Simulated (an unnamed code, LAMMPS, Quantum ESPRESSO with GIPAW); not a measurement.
# 29Si and 27Al NMR of a model of aluminosilicate glass

Wanted: shifts and quadrupolar couplings for each kind of site, and the spectra that follow. The system is an aluminosilicate glass of 43 atoms, Si3Al8Sr7O25.

Report form: the programs' logs are mostly left out.

**1. Making the glass**

A disordered network takes many picoseconds of dynamics to form, which is cheap only with a classical potential.

3 SiO2, 4 Al2O3 and 7 SrO are placed at random in a cube, melted at 3500 K and cooled at 100 K/ps under a pair potential with partial charges, then annealed from 600 K and put through a short minimisation. The parameters are a working set for making starting structures, not a validated force field for this composition.

glass.data

```
glass

43 atoms
4 atom types

0 8.4670 xlo xhi
0 8.4670 ylo yhi
0 8.4670 zlo zhi

Masses

1 28.085 # Si
2 26.982 # Al
3 87.620 # Sr
4 15.999 # O

Atoms # charge

1 1 2.4000 6.2217 2.2994 3.2013
2 1 2.4000 7.2050 4.6303 0.3590
3 1 2.4000 0.8835 4.7058 6.5373
4 2 1.8000 4.4513 3.1591 4.8521
5 2 1.8000 8.2693 6.6272 2.3859
6 2 1.8000 7.5938 8.3010 1.5983
7 2 1.8000 3.8969 6.3649 5.8259
8 2 1.8000 6.4559 2.8563 8.4617
9 2 1.8000 2.8639 6.1014 1.5668
10 2 1.8000 7.3573 6.2514 4.9265
11 2 1.8000 2.6491 1.6696 5.6753
12 3 1.2000 2.1580 4.0697 4.1666
13 3 1.2000 5.4825 0.6601 0.2406
14 3 1.2000 3.1384 1.5290 2.3538
15 3 1.2000 1.4688 6.9086 6.1710
16 3 1.2000 7.9045 4.1038 4.7361
17 3 1.2000 7.2400 7.1849 0.0516
18 3 1.2000 6.4228 3.0177 6.3347
19 4 -1.2000 2.0917 0.7525 7.5338
20 4 -1.2000 6.5504 7.0255 6.9147
21 4 -1.2000 3.2583 7.6591 4.2474
22 4 -1.2000 3.0806 3.5810 7.0006
23 4 -1.2000 4.9607 3.1611 1.2747
24 4 -1.2000 0.0542 0.3129 3.5878
[... 16 lines left out ...]
41 4 -1.2000 1.5767 7.6618 0.3504
42 4 -1.2000 1.8238 0.4117 4.4549
43 4 -1.2000 2.7522 5.9748 4.2867
```

in.glass

```
units metal
atom_style charge
boundary p p p
read_data glass.data
pair_style hybrid/overlay coul/dsf 0.25 8.0 pedone 5.5
pair_coeff * * coul/dsf
pair_coeff 1 1 pedone 0 1 1 20 # Si-Si
pair_coeff 1 2 pedone 0 1 1 20 # Si-Al
pair_coeff 1 3 pedone 0 1 1 20 # Si-Sr
pair_coeff 1 4 pedone 0.340554 2.0067 2.1 1 # Si-O
pair_coeff 2 2 pedone 0 1 1 20 # Al-Al
pair_coeff 2 3 pedone 0 1 1 20 # Al-Sr
pair_coeff 2 4 pedone 0.361581 1.900442 2.164818 0.9 # Al-O
pair_coeff 3 3 pedone 0 1 1 20 # Sr-Sr
pair_coeff 3 4 pedone 0.019623 1.886 3.32833 3 # Sr-O
pair_coeff 4 4 pedone 0.042395 1.379316 3.618701 22 # O-O
neigh_modify every 1 delay 0 check yes one 4000
minimize 1e-6 1e-6 300 3000
reset_timestep 0
timestep 0.001
velocity all create 3500 1035 mom yes rot yes
thermo_style custom step temp pe press vol density
thermo 5000
fix 1 all nvt temp 3500 3500 0.1
run 20000
unfix 1
timestep 0.002
thermo 1333
dump 1 all custom 3200 quench.dump id type xs ys zs
dump_modify 1 sort id
fix 2 all nvt temp 3500 300 0.1
run 16000
unfix 2
undump 1
thermo 2500
fix 3 all npt temp 600 300 0.1 iso 1.0 1.0 1.0
run 15000
unfix 3
fix 4 all box/relax iso 0.0
minimize 1e-10 1e-8 2000 20000
write_dump all custom final.dump id type xs ys zs modify sort id
```

Launch:

```sh
$ lmp -in in.glass -log none -nocite
```

**2. Relaxing the model**

Shieldings move by ppm for hundredths of an ångström, so the atoms must first be relaxed by DFT. Cell and atoms are free.

This step: DFT, PBE, plane waves, PAW, scalar-relativistic, relaxation; PAW set soft_1 (unnamed code).

input.yaml

```yaml
crystal:
  lattice:
    - [8.4696379671, 0.0, 0.0]
    - [0.0, 8.4696379671, 0.0]
    - [0.0, 0.0, 8.4696379671]
  atoms:
    - { symbol: Si, position: [0.365388, 0.550005, 0.374431] }
    - { symbol: Si, position: [0.034762, 0.237483, 0.886208] }
    - { symbol: Si, position: [0.925367, 0.221341, 0.226459] }
    - { symbol: Al, position: [0.389039, 0.325325, 0.91743] }
    - { symbol: Al, position: [0.100101, 0.881286, 0.801186] }
    - { symbol: Al, position: [0.585882, 0.24765, 0.335022] }
    - { symbol: Al, position: [0.712509, 0.35828, 0.694044] }
    - { symbol: Al, position: [0.986353, 0.857548, 0.121983] }
[... 31 atom lines left out ...]
    - { symbol: O, position: [0.928279, 0.727365, 0.281781] }
    - { symbol: O, position: [0.410422, 0.169024, 0.043671] }
    - { symbol: O, position: [0.417529, 0.519067, 0.976578] }
    - { symbol: O, position: [0.202116, 0.298019, 0.829952] }
  symmetry: { detect: false }
kpoints:
  mp_grid: { grid: [2, 2, 2] }
scf:
  occupations: { method: fermi_dirac, width: 0.05 }
hamiltonian:
  xc: pbe
  pseudopotentials: { kind: paw, paw: { folder: soft_1 } }
output:
  forces: true
  stress: true
relax:
  f_tol: 0.04
  max_steps: 160
  escape_saddle: false
  cell: { stress_tol: 0.4, fix: [] }
```

Launch:

```sh
$ dft run input.yaml --threads 4 --pin off --max-ram 14336MiB --backend cpu --events-out ev --progress --plain --runs-dir out
```

Wall time 3.3 min (4 threads of Arm Neoverse V2, shared host); peak memory 2.4 GiB; 13 min of CPU time.

Relaxation path:

| step | energy less that of the first step (eV) | largest force component (eV/Å) | pressure (GPa) | volume (Å³) |
| --- | --- | --- | --- | --- |
| 1 | 0.0000 | 2.2985 | 5.90 | 607.57 |
| 2 | -1.7979 | 1.3177 | 3.35 | 612.96 |
| 3 | -2.4463 | 0.4991 | 0.66 | 619.49 |
| 4 | -2.7966 | 0.3288 | -0.01 | 620.95 |
| 5 | -2.9399 | 0.5632 | -0.51 | 622.07 |
| 6 | -3.1202 | 0.1569 | 0.02 | 621.65 |
| 7 | -3.1515 | 0.2056 | -0.08 | 622.06 |
| 8 | -3.1588 | 0.1205 | 0.02 | 622.10 |
| 9 | -3.1660 | 0.0483 | 0.00 | 621.94 |
| 10 | -3.1666 | 0.0319 | 0.02 | 621.83 |
| 11* | -3.2608 | 0.0315 | 0.26 | 621.83 |
| 12 | -3.2604 | 0.0498 | -0.10 | 624.46 |
| 13 | -3.2635 | 0.0231 | 0.01 | 624.13 |
| 14* | -3.2675 | 0.0230 | 0.01 | 624.13 |

Relaxation steps marked * repeat the geometry before them on a plane-wave basis chosen anew for their cell, so energy and pressure can jump there.

| cell as run | before | after | change |
| --- | --- | --- | --- |
| a (Å) | 8.470 | 8.230 | -2.8 % |
| b (Å) | 8.470 | 8.592 | +1.4 % |
| c (Å) | 8.470 | 8.867 | +4.7 % |
| α (°) | 90.00 | 91.79 | +2.0 % |
| β (°) | 90.00 | 93.83 | +4.3 % |
| γ (°) | 90.00 | 93.40 | +3.8 % |
| volume (Å³/atom) | 14.13 | 14.51 | +2.7 % |

The atoms that moved most (Å, as changes of fractional coordinates times the final cell):

| atom | dx | dy | dz | length |
| --- | --- | --- | --- | --- |
| O36 | -0.416 | -0.448 | 0.416 | 0.739 |
| O29 | 0.471 | 0.023 | -0.442 | 0.646 |
| Sr17 | 0.064 | -0.605 | -0.068 | 0.612 |
| O20 | 0.192 | 0.173 | -0.362 | 0.444 |
| Al5 | 0.342 | 0.113 | -0.228 | 0.427 |
| Sr16 | -0.244 | -0.264 | -0.200 | 0.411 |
| O32 | -0.345 | 0.120 | -0.142 | 0.392 |
| O39 | 0.135 | 0.285 | 0.208 | 0.378 |

**3. Field gradients**

Nuclei with spin above ½ feel the field gradient, which sets the width and offset of their lines. It is a ground-state property, so one SCF run gives it.

This step: DFT, PBE, plane waves, PAW, scalar-relativistic, field gradients; PAW set soft_1, on the relaxed atoms.

input.yaml

```yaml
crystal:
  lattice:
    - [8.22119755, -0.25209525, -0.28779487]
    - [-0.25209525, 8.58757218, -0.14048499]
    - [-0.28779487, -0.14048499, 8.86093109]
  atoms:
    - { symbol: Si, position: [0.36949806, 0.55396762, 0.36321755] }
    - { symbol: Si, position: [0.02368599, 0.22091416, 0.90164031] }
[... 35 atom lines left out ...]
    - { symbol: O, position: [0.48005672, 0.84754673, 0.09211602] }
    - { symbol: O, position: [0.76094697, 0.33396659, 0.23268361] }
    - { symbol: O, position: [0.90426316, 0.75986909, 0.29504288] }
    - { symbol: O, position: [0.41652675, 0.1685295, 0.03409239] }
    - { symbol: O, position: [0.43381313, 0.52623789, 0.98393797] }
    - { symbol: O, position: [0.17478626, 0.31469116, 0.82422935] }
  symmetry: { detect: false }
kpoints:
  mp_grid: { grid: [2, 2, 2] }
scf:
  occupations: { method: fixed }
hamiltonian:
  xc: pbe
  pseudopotentials: { kind: paw, frozen_core: stored, paw: { folder: soft_1 } }
output:
  forces: true
  stress: true
  efg: { quadrupole_moments_barn: { Al: 0.1466, Sr: 0.305, O: -0.02558 } }
  write_density: true
  write_potential: true
  elf: true
  volumetric_format: npy
```

Run time: 30 s. Hardware: 4 threads; peak memory 2.4 GiB.

The largest coupling is 112.1 MHz, on Sr13 (Sr[6]).

**4. The SCF step for GIPAW**

gipaw.x reads the ground state of pw.x, so the SCF is repeated there with files that carry the core reconstruction and a tight threshold. One k-point at (¼, ¼, ¼) stands for the zone, which converges faster than Γ at the same cost.

A patched development version of Quantum ESPRESSO. The PAW files were made with ld1.x from the pslibrary 1.0.0 recipes, with GIPAW reconstruction switched on.

scf.in

```
&control
  calculation = 'scf'
  prefix = 'x'
  outdir = './tmp/'
  pseudo_dir = './'
/
&system
  ibrav = 0
  nat = 43
  ntyp = 4
  ecutwfc = 50
  ecutrho = 330
  nbnd = 128
  nosym = .true.
/
&electrons
  conv_thr = 1.0d-09
  mixing_beta = 0.7
  electron_maxstep = 100
/
ATOMIC_SPECIES
  Si 28.085 Si.pbe-n-kjpaw_psl.1.0.0-gipaw.UPF
  Al 26.982 Al.pbe-n-kjpaw_psl.1.0.0-gipaw.UPF
  Sr 87.620 Sr.pbe-spn-kjpaw_psl.1.0.0-gipaw.UPF
  O 15.999 O.pbe-n-kjpaw_psl.1.0.0-gipaw.UPF
CELL_PARAMETERS angstrom
  8.22119755 -0.25209525 -0.28779487
  -0.25209525 8.58757218 -0.14048499
  -0.28779487 -0.14048499 8.86093109
ATOMIC_POSITIONS crystal
  Si 0.36949806 0.55396762 0.36321755
  Si 0.02368599 0.22091416 0.90164031
  Si 0.92699149 0.22621580 0.22315254
  Al 0.37717974 0.32925092 0.92231526
  Al 0.14133672 0.89530807 0.77702107
  Al 0.59754909 0.26179348 0.34635099
  Al 0.69862577 0.34550900 0.71288594
  Al 0.96396939 0.87952683 0.13724462
[... 31 atom lines left out ...]
  O 0.90426316 0.75986909 0.29504288
  O 0.41652675 0.16852950 0.03409239
  O 0.43381313 0.52623789 0.98393797
  O 0.17478626 0.31469116 0.82422935
K_POINTS crystal
  1
  0.25 0.25 0.25 1
```

Launch:

```sh
$ mpirun -np 4 pw.x -in scf.in > scf.out
```

**5. Shieldings**

Linear response to a magnetic field of long wavelength gives the induced current, and from it the shielding tensor of every atom at once.

nmr.in

```
&inputgipaw
  job = 'nmr'
  prefix = 'x'
  tmp_dir = './tmp/'
  restart_mode = 'from_scratch'
  verbosity = 'low'
  q_gipaw = 0.01
  spline_ps = .true.
  conv_threshold = 1.0d-12
  use_nmr_macroscopic_shape = .false.
  pawproj(1) = .true.
  pawproj(2) = .true.
  pawproj(3) = .true.
  pawproj(4) = .true.
/
```

Launch:

```sh
$ mpirun -np 4 gipaw.x -in nmr.in > nmr.out
```

This build of gipaw.x prints that it isn't audited and that its numbers are no references by themselves.

The f-sum rule, a check on cutoff and mesh, is missed by at most 0.082 electrons on its diagonal, or 0.002 an atom. Its off-diagonal terms don't vanish on a single k-point.

**6. NMR parameters atom by atom**

A spectrum shows classes of sites and no single atoms, so each atom is labelled by its neighbours.

Reference lines, from the same functional and files: 29Si: δ = (307.6 − σ) / 1.246, zero at TMS, fitted to 11 measured sites in Al2Si2O5(OH)4, Al2SiO5, BaSiO3, Li2Si2O5, LiAlSi2O6, Mg3Si4O10(OH)2, Na2Si2O5, SiO2 and SrLi2SiO4 and others, with a scatter of 1.4 ppm (standard error over the points kept); 27Al: δ = (560.1 − σ) / 0.902, zero at aqueous Al3+, fitted to 7 measured sites in Al2O3, Al2PO4(OH)3, Al2SiO5, AlOOH, AlPO4 and Na2Al2B2O7, with a scatter of 4.0 ppm (standard error over the points kept). Those crystals were relaxed in atoms and cell by the unnamed code on the PAW set used for this model (soft_1). The σ that goes into the lines is σ_iso plus the shape term of a spherical sample, 7.9 ppm here. The silicon line rests on four-coordinate oxides alone. Of the shifts, some of 27Al (fitted from 12.6 to 70.3 ppm) lie beyond the fitted range, where the error can exceed the scatter.

The shieldings hold no macroscopic shape term. Neighbours count within bond cut-offs, each next neighbour once, also across a shared edge; Qn counts bridges to any network cation, and angles are those at anions between two network cations; modifiers count anions within a fixed reach (Li 2.6, Na and Ca 3.0, Sr 3.2, Ba 3.4, K 3.45 Å to O), and bonds to H stay out of an anion's mean; (×n) marks like atoms. Qn is a tetrahedron with n bridging anions; a number in brackets is a coordination number. C_Q is for 27Al, 17O and 87Sr.

| atom | surroundings | further | mean bond (Å) | bridge angle (°) | σ_iso (ppm) | span (ppm) | δ_iso (ppm) | C_Q (MHz) | η_Q |
| --- | --- | --- | --- | --- | --- | --- | --- | --- | --- |
| Si1 | Q2 | next 2 Al | 1.642 | 137 | 397.0 | 18.1 | -78.1 | - | - |
| Si2 | Q4 | next 3 Al, 1 Si | 1.643 | 136 | 408.2 | 33.3 | -87.1 | - | - |
| Si3 | Q3 | next 2 Al, 1 Si | 1.654 | 125 | 403.2 | 87.9 | -83.1 | - | - |
| Al4 | Al[4] | next 3 Al, 1 Si | 1.788 | 138 | 489.1 | 48.3 | 69.8 | -7.03 | 0.23 |
| Al5 | Al[4] | next 2 Al, 1 Si | 1.778 | 131 | 480.2 | 43.9 | 79.7 | 5.85 | 0.93 |
| Al6 | Al[4] | next 2 Al, 2 Si | 1.778 | 132 | 483.1 | 32.2 | 76.6 | -5.78 | 0.89 |
| Al7 | Al[4] | next 3 Al, 1 Si | 1.754 | 151 | 486.7 | 19.1 | 72.5 | 2.82 | 0.75 |
| Al8 | Al[4] | next 2 Al, 1 Si | 1.812 | 145 | 496.8 | 48.9 | 61.3 | -8.20 | 0.12 |
| Al9 | Al[4] | next 4 Al | 1.794 | 136 | 484.8 | 28.2 | 74.7 | -5.08 | 0.41 |
| Al10 | Al[4] | next 3 Al, 1 Si | 1.785 | 130 | 485.2 | 59.4 | 74.2 | -11.28 | 0.59 |
| Al11 | Al[4] | next 3 Al | 1.780 | 140 | 478.8 | 21.2 | 81.3 | -2.98 | 0.46 |
| Sr12 | Sr[7] | - | 2.765 | - | 2908 | 202 | - | 33.5 | 0.80 |
| Sr13 | Sr[6] | - | 2.531 | - | 2672 | 372 | - | -112.1 | 0.24 |
| Sr14 | Sr[7] | - | 2.667 | - | 2863 | 247 | - | -69.2 | 0.82 |
| Sr15 | Sr[6] | - | 2.619 | - | 2842 | 219 | - | -70.1 | 0.88 |
| Sr16 | Sr[7] | - | 2.678 | - | 2822 | 275 | - | -53.3 | 0.90 |
| Sr17 | Sr[8] | - | 2.746 | - | 2779 | 228 | - | 50.5 | 0.93 |
| Sr18 | Sr[7] | - | 2.715 | - | 2903 | 132 | - | 72.9 | 0.26 |
| O19 | bridging Al-O-Si | near 1 Sr | 1.687 | 146 | 170.3 | - | - | -3.85 | 0.44 |
| O20 | non-bridging Al-O | near 3 Sr | 1.746 | - | 34.7 | - | - | 1.54 | 0.36 |
| O21 | non-bridging Al-O | near 3 Sr | 1.767 | - | -8.0 | - | - | -1.24 | 0.67 |
| O22 | bridging Si-O-Si | - | 1.654 | 131 | 180.9 | - | - | -5.50 | 0.31 |
| O23 | non-bridging Si-O | near 3 Sr | 1.637 | - | 99.0 | - | - | -2.39 | 0.80 |
| O24 | bridging Al-O-Si | near 1 Sr | 1.712 | 127 | 161.0 | - | - | -4.08 | 0.41 |
| O25 | bridging Al-O-Al | near 2 Sr | 1.798 | 149 | 150.0 | - | - | -3.08 | 0.26 |
| O26 | bridging Al-O-Si | near 2 Sr | 1.739 | 125 | 156.4 | - | - | -3.47 | 0.27 |
| O27 | bridging Al-O-Al | near 2 Sr | 1.795 | 118 | 167.8 | - | - | -2.42 | 0.73 |
| O28 | bridging Al-O-Al | near 3 Sr | 1.804 | 104 | 161.9 | - | - | 1.99 | 0.31 |
| O29 | bridging Al-O-Al | near 1 Sr | 1.746 | 148 | 159.3 | - | - | -2.70 | 0.51 |
| O30 | bridging Al-O-Al | near 1 Sr | 1.783 | 160 | 144.3 | - | - | -3.84 | 0.36 |
| O31 | bridging Al-O-Al | near 2 Sr | 1.755 | 145 | 180.5 | - | - | -2.41 | 0.30 |
| O32 | bridging Al-O-Al | near 3 Sr | 1.765 | 141 | 175.9 | - | - | -1.87 | 0.90 |
| O33 | non-bridging Si-O | near 2 Sr | 1.611 | - | 122.2 | - | - | -3.34 | 0.54 |
| O34 | non-bridging Si-O | near 4 Sr | 1.663 | - | 77.3 | - | - | -2.69 | 0.47 |
| O35 | bridging Al-O-Si | - | 1.708 | 139 | 175.3 | - | - | -4.24 | 0.48 |
| O36 | bridging Al-O-Si | near 1 Sr | 1.703 | 153 | 179.7 | - | - | -4.55 | 0.45 |
| O37 | bridging Al-O-Al | near 2 Sr | 1.761 | 166 | 172.4 | - | - | -2.33 | 0.60 |
| O38 | bridging Al-O-Al | near 2 Sr | 1.813 | 107 | 148.6 | - | - | 2.31 | 0.86 |
| O39 | bridging Al-O-Si | near 2 Sr | 1.763 | 118 | 159.1 | - | - | -3.43 | 0.84 |
| O40 | non-bridging Al-O | near 4 Sr | 1.838 | - | 30.2 | - | - | -2.16 | 0.24 |
| O41 | bridging Al-O-Al | near 1 Sr | 1.764 | 158 | 177.4 | - | - | -3.23 | 0.26 |
| O42 | bridging Al-O-Al | near 2 Sr | 1.802 | 135 | 142.4 | - | - | -2.70 | 0.32 |
| O43 | bridging Al-O-Si | near 1 Sr | 1.732 | 119 | 190.5 | - | - | -3.62 | 0.93 |

Gathered by surroundings (P_Q = |C_Q| (1 + η²/3)^½):

| nucleus | surroundings | atoms | scale | mean (ppm) | range (ppm) | mean P_Q (MHz) |
| --- | --- | --- | --- | --- | --- | --- |
| 29Si | Q2 | 1 | δ_iso | -78.1 | - | - |
| 29Si | Q3 | 1 | δ_iso | -83.1 | - | - |
| 29Si | Q4 | 1 | δ_iso | -87.1 | - | - |
| 27Al | Al[4] | 8 | δ_iso | 73.8 | 61.3 to 81.3 | 6.47 |
| 17O | non-bridging Al-O | 3 | σ_iso | 19.0 | -8.0 to 34.7 | 1.69 |
| 17O | non-bridging Si-O | 3 | σ_iso | 99.5 | 77.3 to 122.2 | 2.98 |
| 17O | bridging Al-O-Al | 11 | σ_iso | 161.9 | 142.4 to 180.5 | 2.73 |
| 17O | bridging Al-O-Si | 7 | σ_iso | 170.3 | 156.4 to 190.5 | 4.10 |
| 17O | bridging Si-O-Si | 1 | σ_iso | 180.9 | - | 5.58 |
| 87Sr | Sr[6] | 2 | σ_iso | 2757 | 2672 to 2842 | 95.88 |
| 87Sr | Sr[8] | 1 | σ_iso | 2779 | - | 57.39 |
| 87Sr | Sr[7] | 4 | σ_iso | 2874 | 2822 to 2908 | 61.85 |

Simulated spectrum: 29Si MAS at 20 kHz, 9.4 T (79.6 MHz), lines broadened by 6 ppm; rigid lattice, with dipolar and J couplings left out.

```tsv
δ (ppm)	intensity
-53.7	0.00
-55.4	0.00
-57.0	0.01
-58.7	0.01
-60.3	0.01
-62.0	0.01
-63.6	0.01
-65.3	0.01
-66.9	0.02
-68.6	0.02
-70.2	0.04
-71.9	0.07
-73.6	0.18
-75.2	0.39
-76.9	0.66
-78.5	0.82
-80.2	0.85
-81.8	0.91
-83.5	0.99
-84.3	1.00
-85.1	0.99
-86.8	0.91
-88.4	0.68
-90.1	0.38
-91.8	0.17
-93.4	0.07
-95.1	0.04
-96.7	0.02
-98.4	0.02
-100.0	0.01
-101.7	0.01
-103.3	0.01
-105.0	0.01
-106.6	0.01
-108.3	0.01
-110.0	0.00
-111.5	0.00
```

Well-separated maxima, weaker and overlapping ones left out (ppm: height): -84.3: 1.00.

Simulated spectrum: 27Al fast MAS, 20 T (222.1 MHz), central transition to second order, lines broadened by 2 ppm; rigid lattice, with dipolar and J couplings and satellite transitions left out.

```csv
δ (ppm),intensity
91.1,0.00
89.1,0.00
87.2,0.00
85.2,0.01
83.3,0.02
81.4,0.24
80.1,0.48
79.4,0.42
77.5,0.15
75.5,0.26
73.6,0.54
71.7,0.98
71.3,1.00
69.7,0.55
67.8,0.29
65.8,0.23
63.9,0.17
62.0,0.19
60.0,0.18
58.1,0.20
56.1,0.17
54.2,0.14
52.3,0.15
50.3,0.14
48.4,0.11
46.4,0.04
44.5,0.03
42.5,0.03
40.6,0.02
38.7,0.01
36.7,0.01
34.8,0.01
32.8,0.00
30.9,0.00
29.0,0.00
27.0,0.00
25.1,0.00
23.3,0.00
```

Well-separated maxima, weaker and overlapping ones left out (ppm: height): 80.1: 0.48, 71.3: 1.00.

**7. Outcome**

```json
{
  "non-bridging anions per network cation": "0.55",
  "29Si in Q2": "1 atom, mean δ_iso -78.1 ppm",
  "29Si in Q3": "1 atom, mean δ_iso -83.1 ppm",
  "29Si in Q4": "1 atom, mean δ_iso -87.1 ppm",
  "27Al, Al with 4 neighbours": "8 atoms, mean δ_iso 73.8 ppm, mean P_Q 6.47 MHz",
  "17O, non-bridging Al-O": "3 atoms, mean σ_iso 19.0 ppm, mean P_Q 1.69 MHz",
  "17O, non-bridging Si-O": "3 atoms, mean σ_iso 99.5 ppm, mean P_Q 2.98 MHz",
  "17O, bridging Al-O-Al": "11 atoms, mean σ_iso 161.9 ppm, mean P_Q 2.73 MHz",
  "17O, bridging Al-O-Si": "7 atoms, mean σ_iso 170.3 ppm, mean P_Q 4.10 MHz",
  "17O, bridging Si-O-Si": "1 atom, mean σ_iso 180.9 ppm, mean P_Q 5.58 MHz",
  "87Sr, Sr with 6 neighbours": "2 atoms, mean σ_iso 2757 ppm, mean P_Q 95.88 MHz",
  "87Sr, Sr with 8 neighbours": "1 atom, mean σ_iso 2779 ppm, mean P_Q 57.39 MHz",
  "87Sr, Sr with 7 neighbours": "4 atoms, mean σ_iso 2874 ppm, mean P_Q 61.85 MHz"
}
```

What this shows: The 43 atoms fall into 12 classes of surroundings; 29Si covers δ_iso -87.1 to -78.1 ppm over Q2, Q3 and Q4. The mean 29Si shift falls with the number of bridging anions, by 4 to 5 ppm per bridge from Q2 to Q4, the order on which Qn assignments rest, though with so few atoms angles weigh in as well. Non-bridging oxygens have smaller couplings than bridging ones (mean P_Q 2.3 against 3.4 MHz), as their bonds to the modifiers are more ionic. Al-O-Si bridges have a mean P_Q of 4.1 MHz and Si-O-Si bridges 5.6 MHz, the drop that parts them in ¹⁷O MQMAS. The 87Sr shift (read from the shieldings) falls as the mean bond lengthens (correlation -0.71 over 7 atoms). The cell grew by 2.7 % in volume. A cell this small, quenched at 100 K/ps, samples local units but gives no reliable shares of them. Strain and the lack of motion tend to raise the couplings of tetrahedral and modifier sites above measured ones. Non-bridging oxygen on aluminium is rare in real glasses unless modifiers are in large excess, and a fast quench makes more of it. In tests on four oxide crystals this set-up gave field gradients 4 to 9 % above those of a second PAW code at oxygen, and 6 % below at Al in corundum. Semilocal functionals place the empty d states of Sr too low, which deshields neighbouring O and F too much. The response used a single k-point, (¼, ¼, ¼). In tests on three oxide cells of about 25 atoms that left errors of 1 to 3.5 ppm on Si and Al, under 1 ppm on B, Li and H and 5 to 12 ppm on O (r.m.s., against a shifted 2×2×2 mesh); other nuclei were not tested. Spans missed by up to 10 ppm on Si and Al and by tens of ppm on O, so none are given for anions.

[Logs are printed without paths, hosts, clocks, repeated set-up lines and the standing remarks that a program may print on its own settings, such as how far it seeks lower states.]

[Hosts, paths, dates, database ids (printed as entryN), source tags and the programs' standing remarks are cut or masked in the printed files.]

[Where a shifted k mesh is named, it is that of the shielding runs; field gradients and relaxations by the unnamed code can have run on the unshifted mesh.]

[This study's Quantum ESPRESSO runs used a patched development version (8.0dev).]
